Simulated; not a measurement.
## Electron–phonon scattering in Ta2Mo in the C11b ordering

Question: is the lattice of Ta2Mo in the C11b ordering stable, and if so, what are its coupling constant and resistivity?

Method: DFT PBE, scalar-relativistic, plane waves, PAW.

The structure was built from a prototype and need not be the compound's stable phase.

### 1. Set-up

The structure is tetragonal, space group I4/mmm (No. 139). Conventional cell: a = 3.258 Å, b = 3.258 Å, c = 9.775 Å, α = 90.00°, β = 90.00°, γ = 90.00°. Nearest to Mo lie 8 Ta at 2.82 Å. Ta has 4 Mo at 2.82 Å and 4 Ta at 2.82 Å nearest. Farther neighbours are not listed.

As a file:

```cif
data_structure
_symmetry_space_group_name_H-M 'I4/mmm'
_symmetry_Int_Tables_number 139
_cell_length_a 3.2584
_cell_length_b 3.2584
_cell_length_c 9.7752
_cell_angle_alpha 90.000
_cell_angle_beta 90.000
_cell_angle_gamma 90.000
_cell_volume 103.78
loop_
_atom_site_label
_atom_site_type_symbol
_atom_site_symmetry_multiplicity
_atom_site_Wyckoff_symbol
_atom_site_fract_x
_atom_site_fract_y
_atom_site_fract_z
_atom_site_occupancy
Mo1 Mo 2 a 0.00000 0.00000 0.00000 1
Ta1 Ta 4 e 0.00000 0.00000 0.33333 1
```

### 2. Rough relaxation

The start is far from rest, so a relaxation with loose thresholds does the first part.

input.yaml reads:

```yaml
crystal:
  lattice:
    - [3.2584, 0.0, 0.0]
    - [0.0, 3.2584, 0.0]
    - [1.6292, 1.6292, 4.8876]
  atoms:
    - { symbol: Mo, position: [0.0, 0.0, 0.0] }
    - { symbol: Ta, position: [0.66666667, 0.66666667, 0.66666667] }
    - { symbol: Ta, position: [0.33333333, 0.33333333, 0.33333333] }
kpoints:
  mp_grid: { grid: [6, 6, 6] }
hamiltonian:
  xc: pbe
scf:
  occupations: { method: gaussian, width: 0.1 }
output:
  forces: true
  stress: true
  eigenvalues: true
relax:
  adjacent_minimum: "off"
  f_tol: 0.05
  max_steps: 80
  cell: { stress_tol: 0.5 }
```

Started as:

```
dft run input.yaml --threads 4 --pin off --max-ram 8192MiB --backend cpu --events-out ev --progress --plain --runs-dir out
```

Numbers of over 12 decimals in the logs are rounded to 6 here.

Output:

```text
The last accepted step is kept in <dir> (removed where the run ends without a failure and the disk answers)
Engine: dft, aarch64-unknown-linux-gnu
Pseudopotentials: kind: paw
Pseudopotential: Mo, paw, valence charge 14, recommended cutoff 420 eV (normal), Mo.paw
Pseudopotential: Ta, paw, valence charge 13, recommended cutoff 420 eV (normal), Ta.paw
Functional definition: PBE
  parameter kappa = 0.804
  parameter beta = 0.066725
  exchange = pbe_x(kappa = kappa, mu = beta*pi^2/3)
  correlation = pbe_c(beta = beta)
Crystal: 3 atoms, lattice volume = 51.892 Å³
Basis set: ecut = 420 eV, 989 PW (Γ), exchange–correlation on 48×48×80 points (8 copies of the dense FFT grid, shifted against one another)
Bands: 24, of which v1, the nominal top of the filled ones, is band 20 counted from 1 (19 counted from 0)
Symmetry: 16 space group operations
Space group: I4/mmm (ITA 139), of the structure as read, at distance tolerance 3.7e-5 Å
k-points: 30 of 216
Non-local potential: Mo, projectors of the file, l = 0: 3, l = 1: 2, l = 2: 2, l = 3: 1
Non-local potential: Ta, projectors of the file, l = 0: 3, l = 1: 2, l = 2: 2, l = 3: 1
PAW form: soft (Blöchl's): semilocal exchange-correlation on the pseudo side does not see the compensation charge
PAW one-centre angular grid: Mo, 590 points (default); XC on 64 Gauss nodes
PAW one-centre angular grid: Ta, 590 points (default); XC on 64 Gauss nodes
Initial density: superposition of atomic densities (neutral atoms: chi_scale 0, normalization atom), corrected by the library's trained network
Initial wavefunctions: pseudopotential atomic-orbital guess
Functional: x = pbe(κ = 0.804, μ = 0.219515), c = pbe(β = 0.066725)
SCF iter   1: F=—  HF=-24820.881919 eV  |F-HF|=—  |Δ(HF+E_count)|=         —  Δρ=8.78e-3  dr2=1.17e-1  ethr=1.77e-3  ⟨swp⟩=4.6  Hψ=2985  notcnv=0
preconditioner: auto → Kerker (q_TF=auto, 2.612 Å⁻¹)  [metal: Δε(μ)=0.052 eV  Ē_g=4.216 eV  σ=0.100 eV  W_gap=0.28  n_scr=12 (ndim 8)  ℏωp=20.6 eV  f_vac=0.000  D(μ)=3.81/eV (n_scr^D=32)]
SCF iter   2: F=—  HF=-24820.873203 eV  |F-HF|=—  |Δ(HF+E_count)|=   8.72e-3  Δρ=4.08e-3  dr2=2.69e-2  ethr=2.92e-4  ⟨swp⟩=1.0  Hψ=961  notcnv=0
SCF iter   3: F=—  HF=-24820.870610 eV  |F-HF|=—  |Δ(HF+E_count)|=   2.59e-3  Δρ=5.31e-4  dr2=1.99e-4  ethr=6.73e-5  ⟨swp⟩=1.8  Hψ=774  notcnv=0
SCF iter   4: F=—  HF=-24820.870558 eV  |F-HF|=—  |Δ(HF+E_count)|=   5.21e-5  Δρ=9.22e-5  dr2=7.82e-6  ethr=4.96e-7  ⟨swp⟩=2.0  Hψ=917  notcnv=0
SCF iter   5: F=—  HF=-24820.870562 eV  |F-HF|=—  |Δ(HF+E_count)|=   3.56e-6  Δρ=2.52e-5  dr2=5.80e-7  ethr=1.95e-8  ⟨swp⟩=2.2  Hψ=964  notcnv=0
SCF iter   6: F=-24820.870561 eV  HF=-24820.870561 eV  |F-HF|=5.56e-9  |Δ(HF+E_count)|=   5.80e-8  Δρ=3.97e-6  dr2=1.01e-8  ethr=2.50e-10  ⟨swp⟩=5.4  Hψ=2940  notcnv=0
SCF 1 converged in 6 iterations: F = -24820.870561 eV  dr2 = 1.01e-8
  greatest PAW one-centre occupation: 0.999 electrons in one spin orbital (limit 2), on the Ta atom at site 2 (counted from 0), in its partial waves of l = 0
relax step   1: F+E_penalty+E_count = -24820.87056149 eV  Δ(F+E_penalty+E_count) = +0.000e0 eV  max|allowed force component| = 1.350e0 eV/Å  Δτ_max = 0.0000 Å  P = +0.524 GPa  Ω = 51.892 Å³  (6 SCF iters, dr2 threshold 1.00e-7 eV, accepted)
Crystal: 3 atoms, lattice volume = 52.271 Å³
Basis set: ecut = 420 eV, 1013 PW (Γ), exchange–correlation on 48×48×80 points (8 copies of the dense FFT grid, shifted against one another)
Initial density: handed on by an earlier stage of this run
Initial wavefunctions: those handed on with the density
SCF iter   1: F=—  HF=-24821.140447 eV  |F-HF|=—  |Δ(HF+E_count)|=         —  Δρ=4.25e-2  dr2=3.35e0  ethr=3.10e-3  ⟨swp⟩=7.7  Hψ=3226  notcnv=0
preconditioner: auto → Kerker (q_TF=auto, 2.609 Å⁻¹)  [metal: Δε(μ)=0.051 eV  Ē_g=4.324 eV  σ=0.100 eV  W_gap=0.28  n_scr=12 (ndim 8)  ℏωp=20.5 eV  f_vac=0.000  D(μ)=3.09/eV (n_scr^D=32)]
SCF iter   2: F=—  HF=-24820.768843 eV  |F-HF|=—  |Δ(HF+E_count)|=   3.72e-1  Δρ=1.72e-2  dr2=3.55e-1  ethr=3.10e-3  ⟨swp⟩=2.6  Hψ=1181  notcnv=0  defer=1
SCF iter   3: F=—  HF=-24820.705005 eV  |F-HF|=—  |Δ(HF+E_count)|=   6.38e-2  Δρ=9.43e-3  dr2=1.40e-1  ethr=8.87e-4  ⟨swp⟩=2.0  Hψ=813  notcnv=0  defer=1
SCF iter   4: F=—  HF=-24820.666128 eV  |F-HF|=—  |Δ(HF+E_count)|=   3.89e-2  Δρ=2.39e-3  dr2=4.93e-3  ethr=3.51e-4  ⟨swp⟩=2.0  Hψ=1078  notcnv=0  defer=1
SCF iter   5: F=—  HF=-24820.665448 eV  |F-HF|=—  |Δ(HF+E_count)|=   6.80e-4  Δρ=1.03e-3  dr2=1.35e-3  ethr=1.23e-5  ⟨swp⟩=2.1  Hψ=994  notcnv=0  defer=1
SCF iter   6: F=—  HF=-24820.665302 eV  |F-HF|=—  |Δ(HF+E_count)|=   1.46e-4  Δρ=9.10e-5  dr2=2.97e-6  ethr=3.38e-6  ⟨swp⟩=2.0  Hψ=863  notcnv=0  defer=1
SCF iter   7: F=—  HF=-24820.665300 eV  |F-HF|=—  |Δ(HF+E_count)|=   2.51e-6  Δρ=3.95e-5  dr2=1.09e-6  ethr=7.50e-10  ⟨swp⟩=7.4  Hψ=3546  notcnv=0
SCF iter   8: F=-24820.665299 eV  HF=-24820.665300 eV  |F-HF|=8.47e-8  |Δ(HF+E_count)|=   1.18e-7  Δρ=9.93e-6  dr2=9.89e-8  ethr=7.50e-10  ⟨swp⟩=3.0  Hψ=2422  notcnv=0
SCF 2 converged in 8 iterations: F = -24820.665299 eV  dr2 = 9.89e-8
relax step   2: F+E_penalty+E_count = -24820.66529946 eV  Δ(F+E_penalty+E_count) = +2.053e-1 eV  max|allowed force component| = 2.488e0 eV/Å  Δτ_max = 0.1950 Å  P = +3.208 GPa  Ω = 52.271 Å³  energy of the carried Pulay correction = -1.282e-4 eV  (8 SCF iters, dr2 threshold 3.00e-7 eV, rejected (line search))
Crystal: 3 atoms, lattice volume = 52.403 Å³
Basis set: ecut = 420 eV, 1021 PW (Γ), exchange–correlation on 48×48×80 points (8 copies of the dense FFT grid, shifted against one another)
SCF iter   1: F=—  HF=-24821.177214 eV  |F-HF|=—  |Δ(HF+E_count)|=         —  Δρ=3.05e-2  dr2=1.83e0  ethr=3.10e-3  ⟨swp⟩=7.9  Hψ=3151  notcnv=0
preconditioner: auto → Kerker (q_TF=auto, 2.608 Å⁻¹)  [metal: Δε(μ)=0.051 eV  Ē_g=4.248 eV  σ=0.100 eV  W_gap=0.28  n_scr=12 (ndim 8)  ℏωp=20.5 eV  f_vac=0.000  D(μ)=2.72/eV (n_scr^D=32)]
SCF iter   2: F=—  HF=-24821.023046 eV  |F-HF|=—  |Δ(HF+E_count)|=   1.54e-1  Δρ=1.50e-2  dr2=5.04e-1  ethr=3.10e-3  ⟨swp⟩=1.2  Hψ=966  notcnv=0
SCF iter   3: F=—  HF=-24820.961068 eV  |F-HF|=—  |Δ(HF+E_count)|=   6.20e-2  Δρ=3.08e-3  dr2=6.73e-3  ethr=1.26e-3  ⟨swp⟩=2.3  Hψ=1034  notcnv=0  defer=2
SCF iter   4: F=—  HF=-24820.959409 eV  |F-HF|=—  |Δ(HF+E_count)|=   1.66e-3  Δρ=1.37e-3  dr2=2.97e-3  ethr=1.68e-5  ⟨swp⟩=2.0  Hψ=994  notcnv=0  defer=2
SCF iter   5: F=—  HF=-24820.959127 eV  |F-HF|=—  |Δ(HF+E_count)|=   2.82e-4  Δρ=1.09e-4  dr2=1.37e-5  ethr=7.42e-6  ⟨swp⟩=1.9  Hψ=811  notcnv=0  defer=2
SCF iter   6: F=—  HF=-24820.959124 eV  |F-HF|=—  |Δ(HF+E_count)|=   2.58e-6  Δρ=3.03e-5  dr2=7.03e-7  ethr=3.43e-8  ⟨swp⟩=2.0  Hψ=1083  notcnv=0  defer=2
SCF iter   7: F=—  HF=-24820.959121 eV  |F-HF|=—  |Δ(HF+E_count)|=   3.31e-6  Δρ=6.70e-6  dr2=4.09e-8  ethr=1.76e-9  ⟨swp⟩=2.1  Hψ=1015  notcnv=0  defer=3
SCF iter   8: F=-24820.959121 eV  HF=-24820.959121 eV  |F-HF|=2.04e-10  |Δ(HF+E_count)|=   3.87e-9  Δρ=8.31e-7  dr2=3.90e-10  ethr=7.50e-12  ⟨swp⟩=5.5  Hψ=2916  notcnv=0
the search or the solves at the SCF's close seem to have found levels that the self-consistency loop had missed (the run counts 1). By its estimate they hold under 1e-12 electrons; where the run keeps them, the occupations were computed again with them
SCF 3 converged in 8 iterations: F = -24820.959121 eV  dr2 = 3.90e-10
relax step   3: F+E_penalty+E_count = -24820.95912108 eV  Δ(F+E_penalty+E_count) = -8.856e-2 eV  max|allowed force component| = 1.574e-2 eV/Å  Δτ_max = 0.0706 Å  P = -1.628 GPa  Ω = 52.403 Å³  energy of the carried Pulay correction = -1.728e-4 eV  (8 SCF iters, accepted)
[...]
relax step   4: F+E_penalty+E_count = -24820.96500323 eV  Δ(F+E_penalty+E_count) = -5.882e-3 eV  max|allowed force component| = 7.113e-2 eV/Å  Δτ_max = 0.0035 Å  P = +0.139 GPa  Ω = 52.008 Å³  energy of the carried Pulay correction = -3.939e-5 eV  (6 SCF iters, dr2 threshold 3.00e-7 eV, accepted)
[...]
relax step   5: F+E_penalty+E_count = -24820.96692767 eV  Δ(F+E_penalty+E_count) = -1.924e-3 eV  max|allowed force component| = 2.608e-3 eV/Å  Δτ_max = 0.0034 Å  P = +0.054 GPa  Ω = 52.009 Å³  energy of the carried Pulay correction = -3.957e-5 eV  (6 SCF iters, dr2 threshold 3.00e-7 eV, accepted)
Initial wavefunctions: pseudopotential atomic-orbital guess (no wavefunctions were taken with the density)
iter 1 solved again at ethr=2.62e-8 eV; its pass at ethr=3.10e-3 eV (dr2=1.05e-5 eV) is discarded
SCF iter   1: F=—  HF=-24820.966964 eV  |F-HF|=—  |Δ(HF+E_count)|=         —  Δρ=9.41e-5  dr2=1.18e-7  ethr=2.62e-8  ⟨swp⟩=3.9  Hψ=4967  notcnv=0
preconditioner: auto → Kerker (q_TF=auto, 2.611 Å⁻¹)  [metal: Δε(μ)=0.046 eV  Ē_g=4.268 eV  σ=0.100 eV  W_gap=0.26  n_scr=12 (ndim 8)  ℏωp=20.6 eV  f_vac=0.000  D(μ)=3.90/eV (n_scr^D=32)]
SCF iter   2: F=—  HF=-24820.966969 eV  |F-HF|=—  |Δ(HF+E_count)|=   4.70e-6  Δρ=4.78e-5  dr2=3.07e-8  ethr=2.96e-10  ⟨swp⟩=1.9  Hψ=915  notcnv=0
iter 3 did not close the SCF: its close was put off for the readings that it lacked (scf_convergence_deferred on its scf_iter line)
SCF iter   3: F=-24820.966971 eV  HF=-24820.966971 eV  |F-HF|=2.91e-11  |Δ(HF+E_count)|=   1.92e-6  Δρ=5.60e-7  dr2=5.56e-11  ethr=7.68e-11  ⟨swp⟩=1.5  Hψ=882  notcnv=0
iter 4 did not close the SCF: its close was put off for the readings that it lacked (scf_convergence_deferred on its scf_iter line)
SCF iter   4: F=-24820.966971 eV  HF=-24820.966971 eV  |F-HF|=0.00e0  |Δ(HF+E_count)|=  5.09e-11  Δρ=9.70e-8  dr2=1.96e-12  ethr=1.00e-12  ⟨swp⟩=1.7  Hψ=889  notcnv=0
iter 5 did not close the SCF: its close was put off for the readings that it lacked (scf_convergence_deferred on its scf_iter line)
SCF iter   5: F=-24820.966971 eV  HF=-24820.966971 eV  |F-HF|=0.00e0  |Δ(HF+E_count)|=  7.28e-12  Δρ=1.52e-8  dr2=1.22e-13  ethr=1.00e-12  ⟨swp⟩=1.0  Hψ=720  notcnv=0
iter 6 did not close the SCF: its close was put off for the readings that it lacked (scf_convergence_deferred on its scf_iter line)
SCF iter   6: F=-24820.966971 eV  HF=-24820.966971 eV  |F-HF|=2.91e-11  |Δ(HF+E_count)|=  1.46e-11  Δρ=3.72e-9  dr2=5.50e-15  ethr=1.00e-12  ⟨swp⟩=1.0  Hψ=720  notcnv=0
SCF iter   7: F=-24820.966971 eV  HF=-24820.966971 eV  |F-HF|=3.64e-12  |Δ(HF+E_count)|=  1.46e-11  Δρ=6.68e-10  dr2=3.18e-16  ethr=1.00e-12  ⟨swp⟩=1.0  Hψ=1560  notcnv=0
SCF 6 converged in 7 iterations: F = -24820.966971 eV  dr2 = 3.18e-16
relax step   6: F+E_penalty+E_count = -24820.96697080 eV  Δ(F+E_penalty+E_count) = -4.313e-5 eV  max|allowed force component| = 2.625e-3 eV/Å  Δτ_max = 0.0000 Å  P = +0.055 GPa  Ω = 52.009 Å³  stress off target by 1.35e-1 GPa  SCF on the basis re-selected at this cell (its energy is not comparable with the rows above)  (7 SCF iters)
basis re-selected at this cell: Δ(F+E_penalty+E_count) = -4.313e-5 eV, ΔP = +0.001 GPa vs the last step (what re-selecting the basis moved, of the pressure what is left beyond the Pulay correction that the steps carried, after the strain that the cell walked since its last selection, with what the two solves' SCF thresholds leave and, on support functions, any second-order correction that the steps lacked; it is no m [...]
SCF converged after 7 iterations
Free energy (F): -24820.966971 eV
Harris-Foulkes:  -24820.966971 eV  (|F-HF|=3.64e-12)
Internal energy: -24820.947474 eV  (E = F + TS)
E sigma→0 (E₀):  -24820.957222 eV
Entropy (-TS):   -0.019497 eV (-6.499 meV/atom)
Fermi energy:    19.034880 eV
--- Per-component energies (eV) ---
  E_band       = -270.240430
  E_kinetic    = 1172.819578
  E_local      = -1935.193308  (includes V_loc(G=0)·N_el)
  E_nonlocal   = 172.543109
  E_hartree    = 663.439230
  E_xc         = -620.533182
  E_vxc        = -637.269459  (∫ρ·V_xc dr)
  E_paw        = -19994.596948  (= ΣΔE_a)
  E_vpaw       = -370.019157  (= ΣTr[D̂ρ^β])
  E_aug_tail   = 0.000346  (compensation charges beyond the density's cutoff)
  E_ewald      = -4279.426299
  E_smearing   = -0.019497  (= −TS)
  E_closure    = 0.000000  (closes the sum)
  Σ components = -24820.966971   (vs F -24820.966971, Δ=0.00e0)
--- Forces (eV/Å), atoms counted from 1 ---
  atom   1  Mo     0.00000000    -0.00000000     0.00000000
  atom   2  Ta     0.00000000     0.00000000     0.00262535
  atom   3  Ta     0.00000000     0.00000000    -0.00262535
  max |Σ_I F_I| component: 3.16e-30 eV/Å
--- Stress (GPa, compression-positive) ---
        0.134503       0.000000       0.000000
        0.000000       0.134503       0.000000
        0.000000       0.000000      -0.104157
  P = ⅓ Tr σ = 0.0549 GPa (0.549 kbar)
--- Band table (eV; the first three rows and the last of 30) ---
  k-point 0: bands = [... 16 lower, 16.6549, 19.0833, 19.0833, 19.1584, 21.1417, 21.1417, 21.6951, 21.6951]
  k-point 1: bands = [... 16 lower, 17.2948, 19.0569, 19.0569, 19.2478, 20.4256, 20.4256, 21.9380, 22.4438]
  k-point 2: bands = [... 16 lower, 18.4013, 19.0108, 19.0108, 19.4704, 19.8423, 19.8423, 20.9289, 21.6866]
  k-point 29: bands = [... 16 lower, 17.3789, 17.4377, 17.8907, 19.5982, 20.4691, 21.8944, 21.9630, 22.9043]
--- Relaxed structure (5 steps of the walk, 4 accepted, 1 SCFs on fresh bases) ---
  F+E_penalty+E_count = -24820.96697080 eV   max|allowed force component| = 2.625e-3 eV/Å   (the final SCF, on the basis selected at the relaxed cell)
  cell:  # Å, volume = 52.0090 Å³
    - [3.245458, 0, 0.0]
    - [0, 3.245458, 0.0]
    - [1.622729, 1.622729, 4.937721]
  atoms:
    - { symbol: Mo, position: [0, 0, 0] }
    - { symbol: Ta, position: [0.659432, 0.659432, 0.681137] }
    - { symbol: Ta, position: [0.340568, 0.340568, 0.318863] }
```

Run time: 3.4 s. Hardware: 4 threads of Arm Neoverse V2, shared host; peak memory 0.37 GiB; 12 s of CPU time.

Step by step:

| step | energy less that of the first step (eV) | largest force component (eV/Å) | pressure (GPa) | volume (Å³) |
| --- | --- | --- | --- | --- |
| 1 | 0.0000 | 1.3503 | 0.52 | 51.89 |
| 2 | 0.2053 | 2.4878 | 3.21 | 52.27 |
| 3 | -0.0886 | 0.0157 | -1.63 | 52.40 |
| 4 | -0.0944 | 0.0711 | 0.14 | 52.01 |
| 5 | -0.0964 | 0.0026 | 0.05 | 52.01 |
| 6* | -0.0964 | 0.0026 | 0.05 | 52.01 |

Relaxation steps marked * repeat the geometry before them on a plane-wave basis chosen anew for their cell, so energy and pressure can jump there. Relaxation step 2 was tried and not accepted.

The run keeps the 16 symmetry operations that it works with, so distortions that break them were not tested.

| conventional cell, symmetrised | before | after | change |
| --- | --- | --- | --- |
| a (Å) | 3.258 | 3.245 | -0.4 % |
| b (Å) | 3.258 | 3.245 | -0.4 % |
| c (Å) | 9.775 | 9.875 | +1.0 % |
| volume (Å³/atom) | 17.30 | 17.34 | +0.2 % |

The atoms that moved most (Å, as changes of fractional coordinates times the final cell):

| atom | dx | dy | dz | length |
| --- | --- | --- | --- | --- |
| Ta2 | 0.000 | 0.000 | 0.071 | 0.071 |
| Ta3 | 0.000 | 0.000 | -0.071 | 0.071 |

The relaxed structure:

```xyz
3
Lattice="3.2455 0.0000 0.0000 0.0000 3.2455 0.0000 1.6227 1.6227 4.9377" Properties=species:S:1:pos:R:3 pbc="T T T"
Mo    0.0000    0.0000    0.0000
Ta    3.2455    3.2455    3.3633
Ta    1.6227    1.6227    1.5745
```

This step gave:

| Property | Result |
| --- | --- |
| pressure | 0.05495 GPa |
| volume per atom | 17.34 Å³ |
| metallic on mesh | yes |
| gap on the k-mesh | 0 eV |

The largest force is now 0.0026 eV/Å and the largest stress component 0.13 GPa.

### 3. Relaxation

The structure is brought to rest under this functional.

input.yaml, the sections that differ from step 2:

```yaml
crystal:
  lattice:
    - [3.245458268, 0.0, 0.0]
    - [0.0, 3.245458268, 0.0]
    - [1.622729134, 1.622729134, 4.9377208896]
  atoms:
    - { symbol: Mo, position: [0.0, 0.0, 0.0] }
    - { symbol: Ta, position: [0.6594315131, 0.6594315131, 0.6811369737] }
    - { symbol: Ta, position: [0.3405684869, 0.3405684869, 0.3188630263] }
kpoints:
  mp_grid: { grid: [10, 10, 10] }
relax:
  adjacent_minimum: "off"
  f_tol: 0.005
  max_steps: 80
  cell: { stress_tol: 0.05 }
# hamiltonian, scf, output: as in step 2
```

Output:

```text
[the first part of the log is left out]
  E_vxc        = -637.294464  (∫ρ·V_xc dr)
  E_paw        = -19994.615852  (= ΣΔE_a)
  E_vpaw       = -370.041214  (= ΣTr[D̂ρ^β])
  E_aug_tail   = 0.000345  (compensation charges beyond the density's cutoff)
  E_ewald      = -4280.308965
  E_smearing   = -0.015249  (= −TS)
  E_closure    = 0.000000  (closes the sum)
  Σ components = -24820.970596   (vs F -24820.970596, Δ=0.00e0)
--- Forces (eV/Å), atoms counted from 1 ---
  atom   1  Mo    -0.00000000     0.00000000     0.00000000
[...]
-0.000000      -0.004693       0.000000
       -0.000000       0.000000      -0.002270
  P = ⅓ Tr σ = -0.0039 GPa (-0.039 kbar)
--- Band table (eV; the first three rows and the last of 102) ---
[...]
--- Relaxed structure (3 steps of the walk, 2 accepted, 1 SCFs on fresh bases) ---
[...]
cell:  # Å, volume = 51.9778 Å³
    - [3.245876, 0.0, 0.0]
    - [0, 3.245876, 0.0]
    - [1.622938, 1.622938, 4.933485]
  atoms:
    - { symbol: Mo, position: [0.0, 0.0, 0.0] }
    - { symbol: Ta, position: [0.659432, 0.659432, 0.681137] }
    - { symbol: Ta, position: [0.340568, 0.340568, 0.318863] }
```

Elapsed: 5.9 s, on 4 threads; peak memory 0.43 GiB.

Little changed from the start: no atom moved by 0.005 Å and no cell edge by 0.1 %.

Numbers from this step:

```
pressure        : -0.003885 GPa
volume per atom : 17.33 Å³
```

The largest force is now 5.1e-4 eV/Å and the largest stress component 0.0047 GPa.

### 4. Tight relaxation

Residual forces and stress shift phonon frequencies, so the cell is relaxed again, with tight thresholds and the mesh and smearing of this input.

input.yaml reads:

```yaml
crystal:
  lattice:
    - [3.2458759692, 0.0, 0.0]
    - [0.0, 3.2458759692, 0.0]
    - [1.6229379846, 1.6229379846, 4.9334845263]
  atoms:
    - { symbol: Mo, position: [0.0, 0.0, 0.0] }
    - { symbol: Ta, position: [0.659431603, 0.659431603, 0.681136794] }
    - { symbol: Ta, position: [0.340568397, 0.340568397, 0.318863206] }
kpoints:
  mp_grid: { grid: [10, 10, 10] }
hamiltonian:
  xc: pbe
scf:
  occupations: { method: methfessel_paxton, width: 0.2 }
output:
  forces: true
  stress: true
  eigenvalues: true
relax:
  adjacent_minimum: "off"
  f_tol: 0.001
  max_steps: 60
  cell: { stress_tol: 0.01 }
```

Output:

```text
[the first part of the log is left out]
  E_vxc        = -637.309557  (∫ρ·V_xc dr)
  E_paw        = -19994.622761  (= ΣΔE_a)
  E_vpaw       = -370.050998  (= ΣTr[D̂ρ^β])
  E_aug_tail   = 0.000344  (compensation charges beyond the density's cutoff)
  E_ewald      = -4280.640070
  E_smearing   = -0.001731  (= −TS)
  E_closure    = 0.000000  (closes the sum)
  Σ components = -24820.963690   (vs F -24820.963690, Δ=0.00e0)
--- Forces (eV/Å), atoms counted from 1 ---
  atom   1  Mo     0.00000000     0.00000000     0.00000000
[...]
-0.000000       0.007184       0.000000
       -0.000000       0.000000       0.008843
  P = ⅓ Tr σ = 0.0077 GPa (0.077 kbar)
--- Band table (eV; the first three rows and the last of 102) ---
[...]
--- Relaxed structure (4 steps of the walk, 3 accepted, 1 SCFs on fresh bases) ---
[...]
cell:  # Å, volume = 51.9639 Å³
    - [3.245233, 0, 0.0]
    - [0, 3.245233, 0.0]
    - [1.622616, 1.622616, 4.934120]
  atoms:
    - { symbol: Mo, position: [0, 0, 0.0] }
    - { symbol: Ta, position: [0.659409, 0.659409, 0.681181] }
    - { symbol: Ta, position: [0.340591, 0.340591, 0.318819] }
```

Wall time 6.8 s (4 threads); peak memory 0.43 GiB.

Little changed from the start: no atom moved by 0.005 Å and no cell edge by 0.1 %.

This step gave:

```
pressure        : 0.007737 GPa
volume per atom : 17.32 Å³
```

The largest force is now 5.6e-4 eV/Å and the largest stress component 0.0088 GPa, small enough for phonons.

(Continued in part 2 of 4.)

[Logs are printed without paths, hosts, clocks, repeated set-up lines and the standing remarks that a program may print on its own settings, such as how far it seeks lower states.]

[Hosts, paths, dates, database ids (printed as entryN), source tags and the programs' standing remarks are cut or masked in the printed files.]
